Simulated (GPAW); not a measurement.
## C2 in line between two Ru chains: current against bias, fitted and tested on a withheld row

System: C2 in line between two Ru chains, 14 Ru and 2 C in the cell. Cell as run: a = 9.000, b = 9.000, c = 33.957 Å, angles 90.0, 90.0, 90.0°, 16 atoms. From the study “The basis that the transmission of C2 in line between two Ru chains needs”.

Method: GPAW LCAO, PAW setups; Landauer transmission from Green's functions with principal layers (ASE), zero bias; GPAW LCAO, PAW setups; Landauer transmission from Green's functions with principal layers (ASE), zero bias (GPAW 26.7.0). Settings shared by all rows: DZP basis, PBE, grid spacing 0.2 Å, smearing width 0.1 eV, energies (-3, 3, 0.075) eV, broadening 0.0001 eV, 1×1×3 SCF mesh, 10 k-points along the leads, period 11.25 Å, temperature 77 K. The geometry was built from estimated bond lengths and not relaxed, so the numbers describe this model structure. The run had no spin polarisation, so a magnetic state, which chains and small molecules with open shells often have, wasn't tested. The currents use the zero-bias T(E) throughout, which holds only while the bias is small against the distance to the nearest feature.

Current through one cell, from the zero-bias transmission. not self-consistent under bias; the bias window is split evenly.

Computed values, one withheld:

| bias (V) | current (μA) |
| --- | --- |
| 0.1 | 17.1 |
| 0.2 | 34.1 |
| 0.5 | ? |
| 1 | 170.1 |
| 1.5 | 254.7 |
| 2 | 338.8 |

Q: Fit the rows given and predict the current at bias = 0.5 V.

**Law.** With a transmission fixed at zero bias and a window split evenly, the current is odd in the bias: the first term is the conductance and the next ones follow the change of the transmission across the window. In symbols, I = c1 V + c3 V³ + c5 V⁵, with current in μA.

**Fit.** Least squares on 5 rows gives c1 = 170.418, c3 = -0.30841 and c5 = 0.013563.

| bias (V) | computed | fit | computed − fit |
| --- | --- | --- | --- |
| 0.1 | 17.1 | 17.04 | 0.06 |
| 0.2 | 34.1 | 34.08 | 0.02 |
| 1 | 170.1 | 170.12 | -0.02 |
| 1.5 | 254.7 | 254.69 | 0.01 |
| 2 | 338.8 | 338.80 | 0.00 |

In this fit the linear term is a conductance of 2.2 G₀ (G₀ = 77.48 μS).

**Prediction.** At bias = 0.5 V the law predicts 85.17 μA. The computed value is 85.2 μA, within one unit of its last digit of the prediction. The row lies between fitted rows, so this is an interpolation. The miss is of the size of the rounding of the printed values.

The run (GPAW, transmission, PBE, LCAO, Ru7C, 16 atoms, k-mesh 1×1×3, basis dzp, transverse mesh 1×1) took 4 min on 1 thread of Arm Neoverse V1, shared host.

[Hosts, paths, dates, database ids (printed as entryN), source tags and the programs' standing remarks are cut or masked in the printed files.]
